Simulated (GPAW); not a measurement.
# Arsenene monolayer: simulated STM images

Aim: Tersoff-Hamann images of arsenene monolayer at several biases.

Method: GPAW, PAW setups; layer in a repeated cell with vacuum, relaxation of atoms and in-plane cell, in the first sound run; inputs show where later runs differ, in GPAW 26.7.0.

### 1. Set-up

The cell holds 2 atoms: 2 As. Cell: a = 3.610 Å, b = 3.610 Å, c = 19.400 Å, α = 90.0°, β = 90.0°, γ = 120.0°. Vacuum lies along c.

### 2. Relaxation

Forces are removed first; all later runs use this geometry.

Contents of run.py:

```python
import json
import numpy as np
from ase import Atoms
from ase.filters import FrechetCellFilter
from ase.optimize import BFGS
from gpaw import GPAW, PW

slab = Atoms(
    ['As', 'As'],
    positions=[
        [1.80500, 1.04212, 9.00000],
        [-0.00000, 2.08423, 10.40000]],
    cell=[[3.61, 0.0, 0.0], [-1.805, 3.12635, 0.0], [0.0, 0.0, 19.4]],
    pbc=[True, True, True])

slab.calc = GPAW(mode=PW(600), xc='PBE', kpts={'size': (9, 9, 1), 'gamma': True},
                 occupations={'name': 'fermi-dirac', 'width': 0.05}, nbands='160%',
                 convergence={'density': 1e-05}, maxiter=200,
                 symmetry={'tolerance': 1e-3}, txt='slab.txt')
result = {}
# The in-plane cell is free; stress needs a cell that repeats along all three vectors
path = []
opt = BFGS(FrechetCellFilter(slab, mask=[1, 1, 0, 0, 0, 1]), maxstep=0.2)
opt.attach(lambda: path.append((slab.get_potential_energy(), slab.positions.tolist(), slab.get_forces().tolist())))
result['relaxed'] = bool(opt.run(fmax=0.02, steps=45))
result['path'] = path
result['cell'] = slab.cell.tolist()
print('in-plane lattice', slab.cell.cellpar().round(4)[[0, 1, 5]])
energy = slab.get_potential_energy()
fermi = slab.calc.get_fermi_level()
v = slab.calc.get_electrostatic_potential().mean((0, 1)) - fermi
n = slab.calc.get_pseudo_density().mean((0, 1))
L = slab.cell[2, 2]
z = np.arange(len(v)) * L / len(v)
low, high = slab.positions[:, 2].min(), slab.positions[:, 2].max()
below, above = np.interp([low - 6.8, high + 6.8], z, v)
slopes = [np.interp(x, z, np.gradient(v, z)) for x in (low - 6.8, high + 6.8)]
eps = np.array([[slab.calc.get_eigenvalues(k, s) for k in range(len(slab.calc.get_ibz_k_points()))]
                for s in range(slab.calc.get_number_of_spins())]) - fermi
top, bottom = eps[eps < 0].max(), eps[eps > 0].min()
dipole = slab.get_dipole_moment()[2]
print(f'energy {energy:.4f} eV, Fermi level {fermi:.4f} eV, dipole {dipole:.5f} e A')
print(f'potential 6.8 A off the faces, from the Fermi level: lower {below:.4f} eV, upper {above:.4f} eV')
print(f'slope of the potential there: lower {slopes[0]:.5f}, upper {slopes[1]:.5f} eV/A')
print(f'nearest levels on the mesh: {top:.4f} and {bottom:.4f} eV')
print('magnetic moment', round(slab.get_magnetic_moment(), 3))
result.update(energy=energy, fermi=fermi, dipole=dipole, below=below, above=above, slopes=slopes, edges=[top, bottom],
              z=z.tolist(), v=v.tolist(), n=n.tolist(), positions=slab.positions.tolist(),
              forces=slab.get_forces(apply_constraint=False).tolist(), moments=slab.get_magnetic_moments().tolist())
json.dump(result, open('result.json', 'w'))
```

Run with:

```sh
$ OMP_NUM_THREADS=1 OPENBLAS_NUM_THREADS=1 python run.py
```

The program printed:

```text
Step          Energy          fmax
BFGS:    0       -9.316497        0.062855
BFGS:    1       -9.316603        0.037482
BFGS:    2       -9.316663        0.001661
in-plane lattice [  3.6081   3.6081 120.    ]
energy -9.3167 eV, Fermi level -2.3486 eV, dipole -0.00004 e A
potential 6.8 A off the faces, from the Fermi level: lower 4.5877 eV, upper 4.5877 eV
slope of the potential there: lower -0.00002, upper 0.00002 eV/A
nearest levels on the mesh: -0.7856 and 0.8407 eV
magnetic moment 0.0
```

Run time: 24 s. Hardware: 1 thread of Arm Neoverse V2, shared host; peak memory 0.25 GiB.

Numbers from this step:

```
dipole along the normal                    : -4.48e-5 e·Å
levels nearest the Fermi level on the mesh : -0.7856, 0.8407 eV from the Fermi level
```

Table of electrostatic potential energy of an electron (without an applied field's), less the Fermi level, planar mean by z:

z (Å), electrostatic potential energy of an electron (without an applied field's), less the Fermi level, planar mean (eV) and a bar from the least value:
```
      0.0        4.6 ##############################
      0.5        4.6 ##############################
      1.0        4.6 ##############################
      1.5        4.6 ##############################
      2.0        4.6 ##############################
      2.5        4.6 ##############################
      3.0        4.6 ##############################
      3.5        4.6 ##############################
      4.0        4.6 ##############################
      4.5        4.6 ##############################
      5.0        4.6 ##############################
      5.5        4.6 ##############################
      6.0        4.6 ##############################
      6.5        4.5 ##############################
      7.0        4.4 ##############################
      7.5        3.9 #############################
      8.0        2.0 ##########################
      8.5       -4.9 ###############
      9.0      -14.3 
      9.5       -8.0 ##########
     10.0       -9.5 ########
     10.5      -13.5 #
     11.0       -2.9 ##################
     11.5        2.6 ###########################
     12.0        4.1 #############################
     12.5        4.5 ##############################
     13.0        4.6 ##############################
     13.5        4.6 ##############################
     14.0        4.6 ##############################
     14.5        4.6 ##############################
     15.0        4.6 ##############################
     15.5        4.6 ##############################
     16.0        4.6 ##############################
     16.5        4.6 ##############################
     17.0        4.6 ##############################
     17.5        4.6 ##############################
     18.0        4.6 ##############################
     18.5        4.6 ##############################
     19.0        4.6 ##############################
```

The pseudo valence density, planar mean oscillates, so the rows of the table below give means over windows of 0.5 Å about each position, cut where the curve ends. Its maxima inside the range that stand out by 2 % of the span (Å: e/Å³): 8.49: 0.247, 9.70: 0.387, 10.91: 0.247. Its minima: 9.01: 0.158, 10.39: 0.158.

Pseudo valence density, planar mean against z; means over each step:

```tsv
z (Å)	pseudo valence density, planar mean (e/Å³)
5.0	3.7e-5
5.5	1.4e-4
6.0	5.1e-4
6.5	0.00195
7.0	0.00783
7.5	0.0311
8.0	0.110
8.5	0.223
9.0	0.201
9.5	0.350
10.0	0.324
10.5	0.194
11.0	0.214
11.5	0.0857
12.0	0.0236
12.5	0.00598
13.0	0.00153
13.5	4.0e-4
14.0	1.1e-4
14.5	2.8e-5
```

The relaxation lowered the energy of the cell by 1.7e-4 eV (energies extrapolated to zero smearing; the optimiser's log prints free energies). The largest force left on a free atom is 0.0010 eV/Å.

### 3. The slab's potential

With the geometry fixed, the planar mean of the potential gives the vacuum level on each side.

This step: GPAW, PAW setups; slab in vacuum (GPAW 26.7.0).

Contents of run.py:

```python
import json
import numpy as np
from ase import Atoms
from ase.dft.stm import STM
from gpaw import GPAW, PW

slab = Atoms(
    ['As', 'As'],
    positions=[
        [1.80404, 1.04157, 9.00000],
        [-0.00000, 2.08313, 10.39551]],
    cell=[[3.60809, -0.0, 0.0], [-1.80404, 3.12469, 0.0], [0.0, 0.0, 19.3955]],
    pbc=[True, True, False])

slab.calc = GPAW(mode=PW(400), xc='PBE', kpts={'size': (9, 9, 1), 'gamma': True},
                 occupations={'name': 'fermi-dirac', 'width': 0.05}, nbands='160%',
                 convergence={'density': 1e-05}, maxiter=200,
                 poissonsolver={'dipolelayer': 'xy'},
                 symmetry={'tolerance': 1e-3}, txt='slab.txt')
result = {}
energy = slab.get_potential_energy()
fermi = slab.calc.get_fermi_level()
v = slab.calc.get_electrostatic_potential().mean((0, 1)) - fermi
n = slab.calc.get_pseudo_density().mean((0, 1))
L = slab.cell[2, 2]
z = np.arange(len(v)) * L / len(v)
low, high = slab.positions[:, 2].min(), slab.positions[:, 2].max()
below, above = np.interp([low - 6.8, high + 6.8], z, v)
slopes = [np.interp(x, z, np.gradient(v, z)) for x in (low - 6.8, high + 6.8)]
eps = np.array([[slab.calc.get_eigenvalues(k, s) for k in range(len(slab.calc.get_ibz_k_points()))]
                for s in range(slab.calc.get_number_of_spins())]) - fermi
top, bottom = eps[eps < 0].max(), eps[eps > 0].min()
dipole = slab.get_dipole_moment()[2]
print(f'energy {energy:.4f} eV, Fermi level {fermi:.4f} eV, dipole {dipole:.5f} e A')
print(f'potential 6.8 A off the faces, from the Fermi level: lower {below:.4f} eV, upper {above:.4f} eV')
print(f'slope of the potential there: lower {slopes[0]:.5f}, upper {slopes[1]:.5f} eV/A')
print(f'nearest levels on the mesh: {top:.4f} and {bottom:.4f} eV')
print('magnetic moment', round(slab.get_magnetic_moment(), 3))
result.update(energy=energy, fermi=fermi, dipole=dipole, below=below, above=above, slopes=slopes, edges=[top, bottom],
              z=z.tolist(), v=v.tolist(), n=n.tolist(), positions=slab.positions.tolist(),
              forces=slab.get_forces(apply_constraint=False).tolist(), moments=slab.get_magnetic_moments().tolist())

# Images need the states of the whole zone, up to time reversal
slab.calc = slab.calc.fixed_density(symmetry={'point_group': False}, txt='states.txt', nbands='280%',
                                    convergence={'bands': 'CBM+2.3'})
stm = STM(slab)
result['stm'] = []
for bias in [-1.5, 2.0]:
    height = high + 3.5
    current = stm.get_averaged_current(bias, height)
    x, y, h = stm.scan(bias, current)
    i, f = divmod(height / L * stm.ldos.shape[2], 1)
    I = abs((1 - f) * stm.ldos[:, :, int(i)] + f * stm.ldos[:, :, int(i) + 1])
    print(f'bias {bias} V: mean current at 3.5 A {current:.4e}, corrugation {np.ptp(h):.4f} A')
    result['stm'].append(dict(bias=bias, current=current, h=(h - high).tolist(), I=I.tolist()))
json.dump(result, open('result.json', 'w'))
```

The program printed:

```text
energy -9.3153 eV, Fermi level -2.3478 eV, dipole 0.00002 e A
potential 6.8 A off the faces, from the Fermi level: lower 4.5879 eV, upper 4.5868 eV
slope of the potential there: lower -0.00002, upper 0.00002 eV/A
nearest levels on the mesh: -0.7857 and 0.8407 eV
magnetic moment 0.0
bias -1.5 V: mean current at 3.5 A 4.3901e-05, corrugation 0.2190 A
bias 2.0 V: mean current at 3.5 A 1.0830e-04, corrugation 0.0892 A
```

Elapsed: 23 s, on 1 thread; peak memory 0.24 GiB.

Numbers from this step:

```
dipole along the normal                    : 2.17e-5 e·Å
levels nearest the Fermi level on the mesh : -0.7857, 0.8407 eV from the Fermi level
upper work function                        : 4.587 eV
lower work function                        : 4.588 eV
corrugation -1.5                           : 0.2190 Å
corrugation 2                              : 0.08923 Å
upper ionisation energy                    : 5.372 eV
```

The electrostatic potential energy of an electron (without an applied field's), less the Fermi level, planar mean by z:

z (Å), electrostatic potential energy of an electron (without an applied field's), less the Fermi level, planar mean (eV) and a bar from the least value:
```
      0.0        4.6 ##############################
      0.5        4.6 ##############################
      1.0        4.6 ##############################
      1.5        4.6 ##############################
      2.0        4.6 ##############################
      2.5        4.6 ##############################
      3.0        4.6 ##############################
      3.5        4.6 ##############################
      4.0        4.6 ##############################
      4.5        4.6 ##############################
      5.0        4.6 ##############################
      5.5        4.6 ##############################
      6.0        4.6 ##############################
      6.5        4.5 ##############################
      7.0        4.4 ##############################
      7.5        3.9 #############################
      8.0        1.9 ##########################
      8.5       -5.0 ###############
      9.0      -14.2 
      9.5       -8.0 ##########
     10.0       -9.5 #######
     10.5      -13.4 #
     11.0       -2.9 ##################
     11.5        2.6 ###########################
     12.0        4.1 #############################
     12.5        4.5 ##############################
     13.0        4.6 ##############################
     13.5        4.6 ##############################
     14.0        4.6 ##############################
     14.5        4.6 ##############################
     15.0        4.6 ##############################
     15.5        4.6 ##############################
     16.0        4.6 ##############################
     16.5        4.6 ##############################
     17.0        4.6 ##############################
     17.5        4.6 ##############################
     18.0        4.6 ##############################
     18.5        4.6 ##############################
     19.0        4.6 ##############################
```

The pseudo valence density, planar mean by z:

z (Å), pseudo valence density, planar mean (e/Å³) and a bar from the least value:
```
     0.00      0.000 
     0.43      0.000 
     1.08      0.000 
     1.51      0.000 
     2.16      0.000 
     2.59      0.000 
     3.02      0.000 
     3.66      0.000 
     4.09      0.000 
     4.74      0.000 
     5.17      0.000 
     5.60      0.000 
     6.25      0.001 
     6.68      0.003 
     7.33      0.017 #
     7.76      0.056 #####
     8.19      0.159 #############
     8.84      0.182 ###############
     9.27      0.283 #######################
     9.91      0.370 ##############################
    10.34      0.168 ##############
    10.99      0.229 ###################
    11.42      0.097 ########
    11.85      0.031 ###
    12.50      0.005 
    12.93      0.002 
    13.58      0.000 
    14.01      0.000 
    14.44      0.000 
    15.09      0.000 
    15.52      0.000 
    16.16      0.000 
    16.59      0.000 
    17.02      0.000 
    17.67      0.000 
    18.10      0.000 
    18.75      0.000 
    19.18      0.000
```

Tip height over the top atom over a1 and a2. Sample bias -1.5 V, constant current at the mean current 3.5 Å over the top atom.

Ten even steps from '0' (3.39 Å) to '9' (3.61 Å):
```
112345667766543211
123467788877643211
234678888887643211
346788999887643222
457889999887543223
467899999876432223
568899998865421124
578899988754211124
578888887543111134
567888765431000134
567777654310000134
456665442100000124
444444321100001123
333333211100011123
222222211111111222
111122222333222221
111123344444433211
111234455555443211
```
Columns: a1 from 0 to 0.944; rows upwards: a2 from 0 to 0.944.

Local density of states summed over the bias window over a1 and a2. Sample bias -1.5 V, constant height 3.5 Å over the top atom.

Ten even steps from '0' (3.52 × 1e-5 arbitrary) to '9' (6.08 × 1e-5 arbitrary):
```
011233455554332110
112345667665432110
123456788765432111
234578898875432111
235689999865321111
346789998764321112
356899998653211112
457889887542110112
456788765421100112
456676654211000112
345555432110000112
334443321100000112
233332211000000112
222221110000000111
111111111111111111
111111111111111111
000111222222221110
001122334443322110
```
Columns: a1 from 0 to 0.944; rows upwards: a2 from 0 to 0.944.

Tip height over the top atom over a1 and a2. Sample bias 2 V, constant current at the mean current 3.5 Å over the top atom.

Ten even steps from '0' (3.453 Å) to '9' (3.542 Å):
```
999876543345678999
998765444445678999
887665444456678888
776654444456677777
665544334455666666
554443334445555555
444443344444444444
334444444333332333
334444443322111122
344555443221000122
455665543210000123
566666543100000134
677776543100001345
788876542100012456
899876543111134567
999876543222345678
999876543223456789
999876543334567899
```
Columns: a1 from 0 to 0.944; rows upwards: a2 from 0 to 0.944.

Local density of states summed over the bias window over a1 and a2. Sample bias 2 V, constant height 3.5 Å over the top atom.

Ten even steps from '0' (1.00 × 1e-4 arbitrary) to '9' (1.18 × 1e-4 arbitrary):
```
998765433334567899
988765433345678899
877654333345677888
766543333345667777
655433333345566666
444333333344445554
333333333333333333
333333333332222222
233333333221111112
334444433211000112
345555432110000112
456665432100000123
667766432100001234
778776532100012356
888876532111123567
999876532111235678
999876432222346789
999876433233467899
```
Columns: a1 from 0 to 0.944; rows upwards: a2 from 0 to 0.944.

The layer is gapped, so the Fermi level lies somewhere inside the gap, set by smearing and numerics, and these work functions are no property of the material; the band edges below the vacuum level are. The potential is flat to 2.2e-5 eV/Å where it is read, so the vacuum is wide enough.

### 4. A changed run

One more run, with changed settings.

run.py: that of step 3 with these lines changed.

```diff
@@ -3,4 +3,4 @@
 from ase import Atoms
-from ase.dft.stm import STM
 from gpaw import GPAW, PW
+from gpaw.external import ConstantElectricField
 
@@ -16,4 +16,5 @@
                  occupations={'name': 'fermi-dirac', 'width': 0.05}, nbands='160%',
-                 convergence={'density': 1e-05}, maxiter=200,
+                 convergence={'density': 1e-05}, maxiter=75,
                  poissonsolver={'dipolelayer': 'xy'},
+                 external=ConstantElectricField(3.0, [0, 0, 1]),
                  symmetry={'tolerance': 1e-3}, txt='slab.txt')
@@ -41,16 +42,2 @@
               forces=slab.get_forces(apply_constraint=False).tolist(), moments=slab.get_magnetic_moments().tolist())
-
-# Images need the states of the whole zone, up to time reversal
-slab.calc = slab.calc.fixed_density(symmetry={'point_group': False}, txt='states.txt', nbands='280%',
-                                    convergence={'bands': 'CBM+2.3'})
-stm = STM(slab)
-result['stm'] = []
-for bias in [-1.5, 2.0]:
-    height = high + 3.5
-    current = stm.get_averaged_current(bias, height)
-    x, y, h = stm.scan(bias, current)
-    i, f = divmod(height / L * stm.ldos.shape[2], 1)
-    I = abs((1 - f) * stm.ldos[:, :, int(i)] + f * stm.ldos[:, :, int(i) + 1])
-    print(f'bias {bias} V: mean current at 3.5 A {current:.4e}, corrugation {np.ptp(h):.4f} A')
-    result['stm'].append(dict(bias=bias, current=current, h=(h - high).tolist(), I=I.tolist()))
 json.dump(result, open('result.json', 'w'))
```

The program printed:

```text
energy -11.3444 eV, Fermi level -7.0896 eV, dipole 1.64237 e A
potential 6.8 A off the faces, from the Fermi level: lower 24.6879 eV, upper 0.1953 eV
slope of the potential there: lower -1.93402, upper 0.03220 eV/A
nearest levels on the mesh: -0.0321 and 0.1018 eV
magnetic moment 0.0
```

Run time: 52 s. Hardware: 1 thread; peak memory 0.2 GiB.

The run finished. A setting was moved off its sound value on purpose, so it serves as a test and not as the result.

The fault put into the input: a field far too strong (field = 3.0).

The two runs compared:

```tsv
quantity	this run	sound run	difference
dipole along the normal (e·Å)	1.6424	2.173e-5	1.64
```

One result that differs is the dipole along the normal, 1.64 e·Å against 2.2e-5 e·Å.

### 5. Results

* work function, both faces (Fermi level placed in the gap by the smearing): 4.59 eV
* ionisation energy from the upper face (highest filled level on the mesh): 5.37 eV
* electron affinity from the upper face (lowest empty Kohn-Sham level on the mesh): 3.75 eV
* dipole along the normal: 2.2e-5 e Å, near the numerical noise
* corrugation at -1.5 V: 0.219 Å
* corrugation at 2 V: 0.0892 Å

**Reading.** The corrugation at constant current is largest at -1.5 V, where the tip height varies by 0.22 Å over the cell. Negative sample bias images filled states, positive bias empty ones. The levels nearest the Fermi level on the mesh lie 1.63 eV apart, so the slab is gapped there: the smearing puts the Fermi level inside the gap, and from either face the ionisation energy is the work function plus 0.79 eV. Both are Kohn-Sham levels on the mesh, and semilocal gaps are too small, so the affinity tends to come out too large and the ionisation energy too small. The images are of Tersoff-Hamann type: an s-wave tip, no tip-sample forces, heights closer than in a microscope. Biases count from a Fermi level whose place in the gap is arbitrary, so only their reach past the band edges has a meaning. The layer's cell and atoms come from the relaxation; spin-orbit coupling and temperature are left out.

[Logs are printed without paths, hosts, clocks, repeated set-up lines and the standing remarks that a program may print on its own settings, such as how far it seeks lower states.]

[Hosts, paths, dates, database ids (printed as entryN), source tags and the programs' standing remarks are cut or masked in the printed files.]
